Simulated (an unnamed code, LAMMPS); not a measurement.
# Relaxing glassy 79TiO2-21SiO2 (mol %) (99 atoms), part 3 of 3

How does glassy 79TiO2-21SiO2 (mol %) (99 atoms) relax, and what do bonds, charges and levels look like afterwards?

unnamed code; Kohn-Sham DFT, revPBE, PAW (set soft_2), plane waves.

The cell: 26 Ti, 7 Si and 66 O. The quench rate of 50 K/ps is orders of magnitude faster than experiment. The starting topology of bonds comes from the classical model. The Brillouin zone is sampled at Γ only, in a cell whose shortest periodic width is 11 Å.

So far, density (g/cm³): step 5 (structure statistics after relaxation) 3.07.

### Step 6. Single point at the relaxed geometry

The electronic structure is read at the final geometry, in a run of its own.

input.yaml

```yaml
crystal:
  lattice:
    - [11.04811, 0.0, 0.0]
    - [0.0, 11.04811, 0.0]
    - [0.0, 0.0, 11.04811]
  atoms:
    - { symbol: Ti, position: [0.24704, 0.73917, 0.09224] }
    - { symbol: Ti, position: [0.24475, 0.5256, 0.88536] }
    - { symbol: Ti, position: [0.78977, 0.74774, 0.9994] }
    - { symbol: Ti, position: [0.45559, 0.67907, 0.72524] }
    - { symbol: Ti, position: [0.49645, 0.24689, 0.15568] }
    - { symbol: Ti, position: [0.41464, 0.51365, 0.25529] }
    - { symbol: Ti, position: [0.12447, 0.38266, 0.27334] }
    - { symbol: Ti, position: [0.20357, 0.29068, 0.01249] }
    - { symbol: Ti, position: [0.96189, 0.67165, 0.25952] }
    - { symbol: Ti, position: [0.95033, 0.21526, 0.85909] }
    - { symbol: Ti, position: [0.30721, 0.9458, 0.73367] }
    - { symbol: Ti, position: [0.99142, 0.91719, 0.79289] }
    - { symbol: Ti, position: [0.18123, 0.15222, 0.46865] }
    - { symbol: Ti, position: [0.70313, 0.01663, 0.81477] }
    - { symbol: Ti, position: [0.67044, 0.90847, 0.31456] }
    - { symbol: Ti, position: [0.03275, 0.75685, 0.55785] }
    - { symbol: Ti, position: [0.82487, 0.20719, 0.13526] }
    - { symbol: Ti, position: [0.55286, 0.52336, 0.98775] }
    - { symbol: Ti, position: [0.02253, 0.43428, 0.61757] }
    - { symbol: Ti, position: [0.33343, 0.7567, 0.46864] }
    - { symbol: Ti, position: [0.50201, 0.9545, 0.06109] }
    - { symbol: Ti, position: [0.29902, 0.98978, 0.24196] }
    - { symbol: Ti, position: [0.71884, 0.53776, 0.66292] }
    - { symbol: Ti, position: [0.32632, 0.22066, 0.762] }
    - { symbol: Ti, position: [0.00315, 0.92595, 0.11554] }
    - { symbol: Ti, position: [0.90544, 0.01144, 0.48424] }
    - { symbol: Si, position: [0.68864, 0.61582, 0.36683] }
    - { symbol: Si, position: [0.31997, 0.48652, 0.54766] }
    - { symbol: Si, position: [0.96897, 0.6152, 0.81421] }
    - { symbol: Si, position: [0.6224, 0.30538, 0.79912] }
    - { symbol: Si, position: [0.53378, 0.29766, 0.45757] }
    - { symbol: Si, position: [0.81947, 0.28912, 0.43522] }
    - { symbol: Si, position: [0.53452, 0.03202, 0.55789] }
    - { symbol: O, position: [0.18821, 0.42278, 0.56839] }
    - { symbol: O, position: [0.35386, 0.24392, 0.05563] }
    - { symbol: O, position: [0.02558, 0.59878, 0.56602] }
    - { symbol: O, position: [0.99682, 0.74659, 0.75061] }
    - { symbol: O, position: [0.3459, 0.5562, 0.67777] }
    - { symbol: O, position: [0.4474, 0.06907, 0.16991] }
    - { symbol: O, position: [0.06585, 0.03415, 0.46051] }
    - { symbol: O, position: [0.87247, 0.53695, 0.73014] }
    - { symbol: O, position: [0.32068, 0.58909, 0.43524] }
    - { symbol: O, position: [0.89385, 0.05802, 0.12199] }
    - { symbol: O, position: [0.38553, 0.81369, 0.79523] }
    - { symbol: O, position: [0.4837, 0.26437, 0.77402] }
    - { symbol: O, position: [0.9074, 0.3885, 0.50389] }
    - { symbol: O, position: [0.08976, 0.53059, 0.80212] }
    - { symbol: O, position: [0.66775, 0.38308, 0.6812] }
    - { symbol: O, position: [0.20005, 0.7897, 0.55655] }
    - { symbol: O, position: [0.61702, 0.63697, 0.74599] }
    - { symbol: O, position: [0.35281, 0.8753, 0.07973] }
    - { symbol: O, position: [0.42388, 0.56689, 0.89635] }
    - { symbol: O, position: [0.83623, 0.15987, 0.50922] }
    - { symbol: O, position: [0.77699, 0.86461, 0.88274] }
    - { symbol: O, position: [0.57578, 0.00102, 0.91978] }
    - { symbol: O, position: [0.65492, 0.76032, 0.36886] }
    - { symbol: O, position: [0.48862, 0.27508, 0.31705] }
    - { symbol: O, position: [0.21843, 0.68659, 0.94397] }
    - { symbol: O, position: [0.65219, 0.65349, 0.02014] }
    - { symbol: O, position: [0.10256, 0.28315, 0.1468] }
    - { symbol: O, position: [0.89365, 0.05783, 0.80395] }
    - { symbol: O, position: [0.85225, 0.27332, 0.28978] }
    - { symbol: O, position: [0.82246, 0.95944, 0.35] }
    - { symbol: O, position: [0.57307, 0.98561, 0.4229] }
    - { symbol: O, position: [0.46307, 0.74048, 0.57087] }
    - { symbol: O, position: [0.4006, 0.97849, 0.59648] }
    - { symbol: O, position: [0.29404, 0.10358, 0.36069] }
    - { symbol: O, position: [0.10346, 0.27671, 0.40025] }
    - { symbol: O, position: [0.80698, 0.59905, 0.2804] }
    - { symbol: O, position: [0.09775, 0.75776, 0.16463] }
    - { symbol: O, position: [0.72182, 0.5855, 0.50862] }
    - { symbol: O, position: [0.2597, 0.34974, 0.84093] }
    - { symbol: O, position: [0.35685, 0.63803, 0.17112] }
    - { symbol: O, position: [0.13682, 0.95287, 0.7351] }
    - { symbol: O, position: [0.5237, 0.17872, 0.54363] }
    - { symbol: O, position: [0.24845, 0.1821, 0.62158] }
    - { symbol: O, position: [0.63191, 0.40097, 0.91324] }
    - { symbol: O, position: [0.20431, 0.46296, 0.02713] }
    [... 15 atom lines left out ...]
    - { symbol: O, position: [0.04597, 0.53109, 0.26724] }
    - { symbol: O, position: [0.497, 0.43204, 0.12258] }
    - { symbol: O, position: [0.87769, 0.28114, 0.99836] }
    - { symbol: O, position: [0.14741, 0.99301, 0.1797] }
    - { symbol: O, position: [0.09871, 0.1889, 0.91805] }
    - { symbol: O, position: [0.56307, 0.54855, 0.32829] }
kpoints:
  mp_grid: { grid: [1, 1, 1] }
hamiltonian:
  xc: revpbe
scf:
  occupations: { method: fermi_dirac, width: 0.05 }
output:
  forces: true
  stress: true
  populations: true
  dos:
    method: { smearing: { sigma: 0.1 } }
    de: 0.1
    projected: { site_lists: { O: [O], Si: [Si], Ti: [Ti] } }
  eigenvalues: true
  write_density: true
  write_potential: true
  volumetric_format: npy
```

Started as:

```sh
$ dft run input.yaml --threads 4 --pin off --max-ram 8192MiB --backend cpu --events-out ev --progress --plain --runs-dir out
```

Numbers of over 12 decimals in the logs are rounded to 6 here.

What it wrote:

```text
[...]
Crystal: 99 atoms, lattice volume = 1348.540 Å³
Basis set: ecut = 420 eV, 26193 PW (Γ), exchange–correlation on 150×150×150 points (8 copies of the dense FFT grid, shifted against one another)
Bands: 467, of which v1, the nominal top of the filled ones, is band 368 counted from 1 (367 counted from 0)
Symmetry: 1 space group operations
[...]
k-points: 1
[...]
SCF iter   1: F=—  HF=-107194.976100 eV  |F-HF|=—  |Δ(HF+E_count)|=         —  Δρ=4.90e-3  dr2=3.59e-1  ethr=1.77e-3  ⟨swp⟩=6.0  Hψ=1781  notcnv=0  defer=20
[...]
SCF iter  13: F=-107194.959806 eV  HF=-107194.959806 eV  |F-HF|=4.92e-9  |Δ(HF+E_count)|=   1.16e-7  Δρ=1.62e-6  dr2=4.12e-8  ethr=1.36e-11  ⟨swp⟩=15.0  Hψ=3075  notcnv=0
SCF 1 converged in 13 iterations: F = -107194.959806 eV  dr2 = 4.12e-8
[...]
SCF converged after 13 iterations
Free energy (F): -107194.959806 eV
[...]
Internal energy: -107194.959806 eV  (E = F + TS)
E sigma→0 (E₀):  -107194.959806 eV
Fermi energy:    5.999408 eV
[...]
--- Forces (eV/Å), atoms counted from 1 ---
  atom   1  Ti     0.00032529     0.01705605     0.00496117
  atom   2  Ti     0.01620317    -0.00348129     0.00905491
  atom   3  Ti    -0.01399111    -0.00452072     0.00240353
  atom   4  Ti    -0.00275065     0.00415127     0.00265633
  atom   5  Ti     0.00233383     0.01167968     0.00590241
  atom   6  Ti     0.00399947    -0.01712423     0.00322701
  atom   7  Ti    -0.00760028    -0.01566418     0.00474735
  atom   8  Ti     0.00940757    -0.01328713     0.00509041
  atom   9  Ti     0.00413950     0.00013565     0.01014062
  atom  10  Ti    -0.00329231     0.00593844     0.00226704
  atom  11  Ti    -0.00046919     0.01463374     0.01162543
  atom  12  Ti    -0.00252423     0.00397675    -0.01734367
  atom  13  Ti     0.00030786     0.00712944     0.00217591
  atom  14  Ti    -0.00386464    -0.00158794    -0.00207981
[...]
atom  98  O     -0.00419310    -0.00677424     0.00490709
  atom  99  O      0.00643533     0.00238381     0.00144055
  max |Σ_I F_I| component: 6.22e-5 eV/Å
--- Stress (GPa, compression-positive) ---
       -0.866643      -0.235644      -0.263147
       -0.235644       3.302924       0.505741
       -0.263148       0.505742       1.615922
  P = ⅓ Tr σ = 1.3507 GPa (13.507 kbar)
--- Band table (eV) ---
[...]
--- Löwdin populations: 99 sites ---
  site symbol       q [e]
     0     Ti     10.6356
     1     Ti     10.6340
     2     Ti     10.6199
[...]
98      O      6.7441
  spilling = 0.005024 (of n_electrons = 736.000000)
```

Wall time 33 s (4 threads of Arm Neoverse V2, shared host); peak memory 2 GiB; 2.1 min of CPU time.

Numbers from this run:

```yaml
free_energy: -107194.9598 eV
free_energy_per_atom: -1082.7774 eV/atom
scf_cycles: 13
pressure: 1.351 GPa
r_m_s_force_component: 0.00819 eV/Å
longest_force: 0.03367 eV/Å
fermi_energy: 5.999 eV
spacing_of_highest_filled_and_lowest_empty_level: 2.941 eV
spilling_of_the_projection: 0.005024
```

Löwdin charges by element and coordination (they lack the spilled electrons, 0.037 e an atom on average):

| element | coordination | atoms | mean charge (e) | spread | least | most |
| --- | --- | --- | --- | --- | --- | --- |
| O | all | 66 | -0.665 | 0.0633 | -0.791 | -0.549 |
| O | 2 | 51 | -0.652 | 0.0647 | -0.791 | -0.549 |
| O | 3 | 15 | -0.709 | 0.0311 | -0.755 | -0.651 |
| Si | all | 7 | 1.71 | 0.0242 | 1.68 | 1.75 |
| Ti | all | 26 | 1.37 | 0.0223 | 1.33 | 1.42 |
| Ti | 4 | 14 | 1.37 | 0.0149 | 1.35 | 1.40 |
| Ti | 5 | 9 | 1.37 | 0.028 | 1.33 | 1.42 |
| Ti | 6 | 3 | 1.38 | 0.0288 | 1.36 | 1.42 |

Density of states as counts of states in windows of 0.5 eV (from the Fermi level), total and the larger projections:

| from (eV) | to (eV) | total | O p | Ti d |
| --- | --- | --- | --- | --- |
| -10 | -9.5 | 2.0 | 1.3 | 0.0 |
| -9.5 | -9 | 0.0 | 0.0 | 0.0 |
| -9 | -8.5 | 0.1 | 0.1 | 0.0 |
| -8.5 | -8 | 4.3 | 2.9 | 0.1 |
| -8 | -7.5 | 5.6 | 3.6 | 0.4 |
| -7.5 | -7 | 1.9 | 1.3 | 0.1 |
| -7 | -6.5 | 3.1 | 2.3 | 0.2 |
| -6.5 | -6 | 10.4 | 7.6 | 1.0 |
| -6 | -5.5 | 22.1 | 16.2 | 2.7 |
| -5.5 | -5 | 23.7 | 16.8 | 5.3 |
| -5 | -4.5 | 58.8 | 42.0 | 14.1 |
| -4.5 | -4 | 52.5 | 40.5 | 9.7 |
| -4 | -3.5 | 39.1 | 31.8 | 5.7 |
| -3.5 | -3 | 41.4 | 34.8 | 5.2 |
| -3 | -2.5 | 47.0 | 41.3 | 4.4 |
| -2.5 | -2 | 47.2 | 43.1 | 3.0 |
| -2 | -1.5 | 34.1 | 32.0 | 1.5 |
| -1.5 | -1 | 2.6 | 2.4 | 0.1 |
| -1 | 1 | 0.0 | 0.0 | 0.0 |
| 1 | 1.5 | 3.0 | 0.2 | 2.7 |
| 1.5 | 2 | 31.6 | 2.8 | 27.7 |
| 2 | 2.5 | 39.8 | 4.9 | 32.8 |
| 2.5 | 3 | 39.1 | 6.4 | 30.0 |

Between -26 and -10 eV lie 132 more states.

The stored curve holds about 528 of the 736 electrons; the rest, give or take the few that broadening carries across the Fermi level, lie in deeper levels below its range.

The levels nearest the highest filled one (over half full), pooled over k-points and spins:

| level less the highest filled one (eV) | occupation |
| --- | --- |
| -0.183 | 2 |
| -0.110 | 2 |
| -0.104 | 2 |
| -0.08 | 2 |
| -0.0624 | 2 |
| 0 | 2 |
| 2.94 | 0 |
| 2.98 | 0 |
| 3.06 | 0 |
| 3.10 | 0 |
| 3.11 | 0 |
| 3.15 | 0 |

Mean Löwdin charges: O -0.67, Si +1.71, Ti +1.37 e (they miss 0.50 % of the electrons, so they add up to more than the cell's charge). The largest share in the top eV of filled states is O p (93 % of the projected weight), and in the lowest eV of empty states Ti d (86 % of the projected weight).

The surroundings of Ti2, which has 6 bonded neighbours where the commonest count for Ti is 4, nearest first, numbered as they follow in the input and with coordinates relative to it.

| atom | x | y | z | distance (Å) | bonds | Löwdin charge (e) |
| --- | --- | --- | --- | --- | --- | --- |
| Ti2 | 0.00 | 0.00 | 0.00 | 0.00 | 6 | 1.37 |
| O78 | -0.45 | -0.69 | 1.57 | 1.77 | 2 | -0.55 |
| O58 | -0.29 | 1.78 | 0.65 | 1.92 | 2 | -0.58 |
| O47 | -1.71 | 0.06 | -0.92 | 1.94 | 3 | -0.75 |
| O72 | 0.17 | -1.94 | -0.49 | 2.01 | 3 | -0.67 |
| O52 | 1.98 | 0.46 | 0.12 | 2.03 | 3 | -0.69 |
| O38 | 1.12 | 0.34 | -2.29 | 2.57 | 3 | -0.75 |
| Ti8 | -0.45 | -2.60 | 1.40 | 2.99 | 5 | 1.33 |

The column of bonds counts only the pairs O-Ti within 2.64 Å, O-Si within 2.08 Å; other neighbours, such as metal atoms beside each other in a compound, aren't counted, and periodic images can show an atom twice.

### Step 7. Results

| Property | Result |
| --- | --- |
| energy change in the relaxation | -77.3 meV/atom |
| r.m.s. displacement | 0.2583 Å |
| largest displacement | 0.6714 Å |
| free energy per atom | -1082.7774 eV/atom |
| pressure | 1.351 GPa |
| r.m.s. force component | 0.00819 eV/Å |
| gap (highest filled to lowest empty level) | 2.941 eV |
| wall time of the 3 DFT runs | 3.8 min |

What this shows: Relaxation lowers the energy by 77.3 meV/atom and moves atoms by 0.26 Å r.m.s.; the r.m.s. force component goes from 1.1 to 0.0082 eV/Å. By the final cutoffs 0 of 139 bonded pairs parted and 8 joined. First to last step the energy falls by 7.653 eV; the largest move, 0.67 Å, is that of O40. The O-Ti bonds change most in mean length: from 1.859 Å (spread 0.149) to 1.912 Å (spread 0.161), and their number from 111 to 119. With the cutoffs above, 77 % of O atoms have 2, all Si atoms have 4 and 54 % of Ti atoms have 4 bonded neighbours. Between filled and empty levels lie 2.94 eV (at Γ alone); a semilocal functional tends to put such gaps too low. In a disordered cell it changes from sample to sample, and tail or defect levels can set it.

What to keep in mind: The starting topology of bonds comes from the classical model; in DFT 0 of its 139 bonded pairs passed out of the cutoffs and 8 came within them. The stress is far from hydrostatic: its diagonal is -0.9, 3.3, 1.6 GPa, compression counted positive.

[Logs are printed without paths, hosts, clocks, repeated set-up lines and the standing remarks that a program may print on its own settings, such as how far it seeks lower states.]

[Hosts, paths, dates, database ids (printed as entryN), source tags and the programs' standing remarks are cut or masked in the printed files.]
